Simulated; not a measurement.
# A thicker film of Li2O (111) from two thinner ones

In a field along its normal an insulating film takes a dipole p. Written as a length, p/(ε₀AE), it should grow by 1 − 1/ε for each ångström added.

**Method.** Plane waves with PAW datasets (the program's set soft_2), r2SCAN; antifluorite films relaxed at a bulk in-plane lattice constant near the measured one, then held in weak fields of both signs with a dipole correction (A is the cell's area, E the outer field).

```tsv
run	distance between the outer atoms (Å)	p/(ε₀AE) (Å)
2 units	3.869	4.543
3 units	6.495	6.208
5 units	11.748	?
```

Q: Estimate the withheld value from the rows shown.

Two rows fix a line: slope = (6.208 − 4.543) / (6.495 − 3.869) = 0.6340, intercept 2.0901. That slope means ε = 1/(1 − 0.6340) = 2.73. At 11.748 it gives 0.6340 × 11.748 + 2.0901 = 9.538 Å, beyond the rows fitted. Rounding of the rows alone allows about ±0.004 Å there; two rows can't show whether the line holds.

The run itself gives 9.533 Å: a miss of −0.005 Å, or 0.1 % of the value. The length is met to within 1 %, though ε is more sensitive than the length: the two thickest films give ε = 2.72.

Caveats: This is the electronic response alone. A unit is one step of the cut along the normal (a plane, a pair of planes or a cell), and the layers relax along it, away from their bulk spacing where the functional's lattice constant differs from the one held.

Measured cost of this study's runs, whether or not they are used above (r2SCAN, Li2O, k-mesh 12×12×1, cutoff 500 eV), all on 4 threads of Arm Neoverse V1, shared host:

| run | atoms | runs | wall time |
| --- | --- | --- | --- |
| relaxation of atoms | 6 | 3 | 18 to 31 s each |
| SCF | 6 | 2 | 7.1 s each |
| relaxation of atoms | 9 | 3 | 22 to 39 s each |
| SCF | 9 | 2 | 12 s each |
| relaxation of atoms and DOS | 15 | 1 | 92 s |
| SCF | 15 | 2 | 26 s each |
| relaxation of atoms | 15 | 2 | 59 to 61 s each |

[Logs are printed without paths, hosts, clocks, repeated set-up lines and the standing remarks that a program may print on its own settings, such as how far it seeks lower states.]
